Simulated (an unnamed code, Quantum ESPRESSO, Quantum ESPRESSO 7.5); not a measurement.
**Band edges of 1T-SnSeTe, 1 layer under strain**

Wanted: deformation of the bands of 1T-SnSeTe, 1 layer, driven from Python.

Calculated with Quantum ESPRESSO 7.5; plane-wave DFT, PBE, GBRV ultrasoft pseudopotentials (geometry by the unnamed code with PAW datasets; geometry under PBE).

This is a report of a sequence of runs, with most program output left out.

## (1) Set-up

The cell holds 3 atoms: 1 Te, 1 Sn and 1 Se. Cell: a = 3.827 Å, b = 3.827 Å, c = 17.571 Å, α = 90.0°, β = 90.0°, γ = 120.0°. It derives from SnSeTe. Vacuum lies along c.

This sheet is a model structure: its symmetry is held, and its stability is not tested here.

## (2) Relaxation with the unnamed code

The geometry comes first, from a plane-wave PAW code, so that the later runs on this slab share one structure.

The input, input.yaml:

```yaml
crystal:
  lattice:
    - [3.8272765, 0.0, 0.0]
    - [-1.91363825, 3.3145186763, 0.0]
    - [0.0, 0.0, 17.570587823]
  atoms:
    - { symbol: Te, position: [0.6666666667, 0.3333333333, 0.426849692] }
    - { symbol: Sn, position: [0.0, 0.0, 0.5102061829] }
    - { symbol: Se, position: [0.3333333333, 0.6666666667, 0.573150308] }
kpoints:
  mp_grid: { grid: [12, 12, 1] }
hamiltonian:
  xc: pbe
scf:
  occupations: { method: fermi_dirac, width: 0.05 }
  convergence: { dr2_threshold: 1.0e-08 }
efield:
  axis: 3
  dipole_correction: true
  ramp_position: 0.97
  ramp_width: 0.04
relax:
  f_tol: 0.01
  cell: { fix: [c, alpha, beta] }
output:
  write_potential: true
  write_density: true
  volumetric_format: npy
```

Command:

```console
$ dft run input.yaml --threads 2 --pin off --max-ram 4096MiB --backend cpu --events-out ev --progress --plain --runs-dir out
```

The job ended after 38 s (2 threads of Arm Neoverse V2, shared host; peak memory 0.52 GiB; 75 s of CPU time).

The steps of the relaxation:

```csv
step,energy less that of the first step (eV),largest force component (eV/Å),pressure (GPa),volume (Å³)
1,0.0000,5.4366,10.35,222.89
2,-1.7695,3.0571,4.70,229.19
3,-2.3831,0.7553,1.78,229.88
4,-2.4009,0.6726,-0.45,234.82
5,-2.4739,0.3389,-0.03,240.38
6,-2.4801,0.1053,0.15,242.05
7,-2.4812,0.0312,0.04,242.20
8,-2.4812,0.0019,-0.01,242.66
9*,-2.4827,0.0017,-0.02,242.66
```

Relaxation steps marked * repeat the geometry before them on a plane-wave basis chosen anew for their cell, so energy and pressure can jump there.

Forces are held to the 6 operations that the run works with; a distortion that breaks them can't arise in this run.

```csv
cell as run,before,after,change
a (Å),3.827,3.993,+4.3 %
b (Å),3.827,3.993,+4.3 %
```

The atoms that moved most (Å, along periodic axes as changes of fractional coordinates times the final cell, across vacuum about the mean position):

```csv
atom,dx,dy,dz,length
Se3,0.000,0.000,0.429,0.429
Te1,0.000,0.000,-0.403,0.403
Sn2,0.000,0.000,-0.026,0.026
```

Final coordinates:

```xyz
3
Lattice="3.9934 0.0000 0.0000 -1.9967 3.4584 0.0000 0.0000 0.0000 17.5706" Properties=species:S:1:pos:R:3
Te    1.9967    1.1528    7.0974
Sn    0.0000    0.0000    8.9386
Se    0.0000    2.3056   10.4992
```

Numbers from this step:

```
free energy                     : -18473.7780 eV
energy at zero smearing         : -18473.7731 eV
smearing term TS                : 0.009680 eV
Fermi energy                    : -0.2720 eV
symmetry operations             : 6
work function of the upper face : 5.411 eV
work function of the lower face : 5.042 eV
dipole along the normal         : -0.02815 e·Å
```

## (3) Running the series

Under ESM bc1 levels count from the vacuum, or from the mean of the two vacuum levels where the sheet has a dipole, so band edges at unlike strains can be compared.

Level of this step: plane-wave DFT, PBE, GBRV ultrasoft pseudopotentials (Quantum ESPRESSO 7.5).

The input, run.py:

```python
import json
import numpy as np
from ase import Atoms
from ase.calculators.espresso import Espresso, EspressoProfile

profile = EspressoProfile(command='mpirun -n 2 pw.x -nk 2', pseudo_dir='../pseudo')
pseudopotentials = {'Se': 'se_pbe_v1.uspp.F.UPF', 'Sn': 'sn_pbe_v1.4.uspp.F.UPF', 'Te': 'te_pbe_v1.uspp.F.UPF'}
system = {'ecutwfc': 40, 'ecutrho': 200, 'occupations': 'smearing', 'smearing': 'fd', 'degauss': 0.002}


def calculator(name, kpts, **extra):
    data = dict(control=dict(tprnfor=True, verbosity='high', disk_io='none'),
                system=system | extra,
                electrons=dict(conv_thr=1e-09, mixing_beta=0.4, mixing_mode='plain',
                               electron_maxstep=100))
    return Espresso(profile=profile, directory=name, pseudopotentials=pseudopotentials, kpts=kpts, input_data=data)


def centre(atoms):
    z = atoms.positions[:, 2]
    atoms.positions[:, 2] -= (z.max() + z.min()) / 2  # ESM wants the slab about z = 0
    return atoms

sheet = Atoms(
    ['Te', 'Sn', 'Se'],
    scaled_positions=[
        [0.6666666667, 0.3333333333, 0.4039372234],
        [0.0000000000, 0.0000000000, 0.5087263299],
        [0.3333333333, 0.6666666667, 0.5975426296]],
    cell=[
        [3.993416784214, 0.000000000000, 0.000000000000],
        [-1.996708392107, 3.458400383029, 0.000000000000],
        [0.000000000000, 0.000000000000, 17.570587823000]],
    pbc=True)

rows = []
for strain in [-0.03, -0.015, 0.0, 0.015, 0.03]:
    atoms = sheet.copy()
    atoms.set_cell(sheet.cell.array * [[1 + strain], [1 + strain], [1]], scale_atoms=True)
    atoms = centre(atoms)
    atoms.calc = calculator(f's{strain:+.3f}', (12, 12, 1), assume_isolated='esm', esm_bc='bc1', nbnd=17)
    energy = atoms.get_potential_energy()
    levels = np.array([atoms.calc.get_eigenvalues(kpt=i) for i in range(len(atoms.calc.get_ibz_k_points()))])
    top, bottom = levels[:, 12].max(), levels[:, 13].min()
    direct = (levels[:, 13] - levels[:, 12]).min()
    rows.append([strain, energy, top, bottom, direct])
    print(f'strain {strain:+.3f}: E = {energy:.5f} eV, valence top {top:.3f}, conduction bottom {bottom:.3f}, '
          f'gap {bottom - top:.3f}, least direct gap {direct:.3f} eV')

x, energy, top, bottom, direct = np.array(rows).T
area = np.linalg.norm(np.cross(*sheet.cell[:2]))
stiffness = np.polyfit(x, energy, 2)[0] / area * 16.0218  # C11 + C12, heights clamped
print(f'valence and conduction edges move by {np.polyfit(x, top, 1)[0]:.2f} and {np.polyfit(x, bottom, 1)[0]:.2f} eV per unit biaxial strain')
print(f'C11 + C12 with clamped heights: {stiffness:.1f} N/m')
json.dump(dict(rows=rows, stiffness=stiffness), open('result.json', 'w'))
```

Command:

```console
$ OMP_NUM_THREADS=1 python run.py
```

This step gave:

| Property | Result |
| --- | --- |
| biaxial stiffness | 78.06 N/m |

Table of band edge from the vacuum level by biaxial strain:

```csv
biaxial strain (%),valence top (eV),conduction bottom (eV)
-3.00,-4.85,-5.20
-1.50,-5.02,-5.29
0.00,-5.16,-5.36
1.50,-5.28,-5.43
3.00,-5.40,-5.49
```

The gap by biaxial strain:

```csv
biaxial strain (%),on the mesh (eV),least direct (eV)
-3.00,-0.351,0.473
-1.50,-0.270,0.469
0.00,-0.202,0.460
1.50,-0.144,0.449
3.00,-0.0923,0.436
```

Energy over the lowest against biaxial strain:

```csv
biaxial strain (%),energy over the lowest (meV)
-3.00,62.2
-1.50,13.8
0.00,0
1.50,16.2
3.00,58.8
```

## (4) The script: vdW-DF-cx, GBRV ultrasoft

Level of this step: plane-wave DFT, vdW-DF-cx, GBRV ultrasoft pseudopotentials made under PBE (Quantum ESPRESSO 7.5). input_dft overrides the functional of the files.

run.py is the input of step 3 with these lines changed:

```diff
@@ -7,3 +7,3 @@
 pseudopotentials = {'Se': 'se_pbe_v1.uspp.F.UPF', 'Sn': 'sn_pbe_v1.4.uspp.F.UPF', 'Te': 'te_pbe_v1.uspp.F.UPF'}
-system = {'ecutwfc': 40, 'ecutrho': 200, 'occupations': 'smearing', 'smearing': 'fd', 'degauss': 0.002}
+system = {'ecutwfc': 40, 'ecutrho': 200, 'input_dft': 'vdw-df-cx', 'occupations': 'smearing', 'smearing': 'fd', 'degauss': 0.002}
```

Command:

```console
$ OMP_NUM_THREADS=1 python run.py
```

Numbers from this step:

```
biaxial stiffness : 74.80 N/m
```

Band edge from the vacuum level against biaxial strain:

```csv
biaxial strain (%),valence top (eV),conduction bottom (eV)
-3.00,-4.98,-5.35
-1.50,-5.14,-5.43
0.00,-5.28,-5.50
1.50,-5.41,-5.57
3.00,-5.52,-5.63
```

The gap by biaxial strain:

```csv
biaxial strain (%),on the mesh (eV),least direct (eV)
-3.00,-0.373,0.443
-1.50,-0.291,0.441
0.00,-0.221,0.433
1.50,-0.163,0.423
3.00,-0.111,0.411
```

The energy over the lowest by biaxial strain:

```csv
biaxial strain (%),energy over the lowest (meV)
-3.00,14.0
-1.50,0
0.00,19.3
1.50,67.4
3.00,141
```

## (5) The script, with ecutwfc = 10

One more run, with a changed input.

Level of this step: plane-wave DFT, PBE, GBRV ultrasoft pseudopotentials (Quantum ESPRESSO 7.5).

run.py is the input of step 3 with these lines changed:

```diff
@@ -7,3 +7,3 @@
 pseudopotentials = {'Se': 'se_pbe_v1.uspp.F.UPF', 'Sn': 'sn_pbe_v1.4.uspp.F.UPF', 'Te': 'te_pbe_v1.uspp.F.UPF'}
-system = {'ecutwfc': 40, 'ecutrho': 200, 'occupations': 'smearing', 'smearing': 'fd', 'degauss': 0.002}
+system = {'ecutwfc': 10, 'ecutrho': 200, 'occupations': 'smearing', 'smearing': 'fd', 'degauss': 0.002}
 
@@ -14,3 +14,3 @@
                 electrons=dict(conv_thr=1e-09, mixing_beta=0.4, mixing_mode='plain',
-                               electron_maxstep=100))
+                               electron_maxstep=60))
     return Espresso(profile=profile, directory=name, pseudopotentials=pseudopotentials, kpts=kpts, input_data=data)
@@ -36,3 +36,3 @@
 rows = []
-for strain in [-0.03, -0.015, 0.0, 0.015, 0.03]:
+for strain in [-0.03, -0.015, 0.0]:
     atoms = sheet.copy()
```

Command:

```console
$ OMP_NUM_THREADS=1 python run.py
```

The run finished, but its numbers are not taken as the system's. The fault: a cutoff far too low.

Beside the run it was changed from:

```csv
quantity,this run,unchanged run,difference
biaxial stiffness (N/m),-918.9,78.06,-997
SCF iterations,48,90,
```

The changed run covers the first three points of the series alone, which enters its fits.

The physical values in this table move by up to 1.3e+03 %.

## (6) By hand

Under equal strain ε in the plane, E = A (C11 + C12) ε². From the points at ±1.5 %: d²E/dε² = (13.82 + 16.23 − 2 × 0.00) meV / 0.015² = 134 eV, and 134/(2 × 13.811 Å²) × 16.02 = 77 N/m.

## (7) What came out

```json
{
 "C11 + C12, heights clamped, PBE, GBRV ultrasoft": "78 N/m",
 "C11 + C12, heights clamped, vdW-DF-cx, GBRV ultrasoft (made under PBE)": "75 N/m"
}
```

The sheet's biaxial stiffness comes to 78 N/m (PBE, GBRV ultrasoft). The bands overlap at every strain: the sheet is a metal, and edges by band count are no gaps. Heights are clamped under strain, which makes a sheet with several atomic planes too stiff. Zero strain is the PBE cell; under vdW-DF-cx the energy is lowest near -1.7 %, so its stiffness is taken away from its own minimum. Semilocal gaps are too small. The sheet carries a dipole, so the two faces have unlike vacuum levels and the zero lies between them. Spin-orbit coupling is left out; depending on the atoms that carry the levels of interest, it can split and shift them by tens to hundreds of meV.

[Logs are printed without paths, hosts, clocks, repeated set-up lines and the standing remarks that a program may print on its own settings, such as how far it seeks lower states.]

[Hosts, paths, dates, database ids (printed as entryN), source tags and the programs' standing remarks are cut or masked in the printed files.]

[Maps of the electrostatic potential energy from the unnamed code leave out the sawtooth potential of an applied field or a dipole correction, so their vacuum need not be flat; planar profiles and work functions include it.]
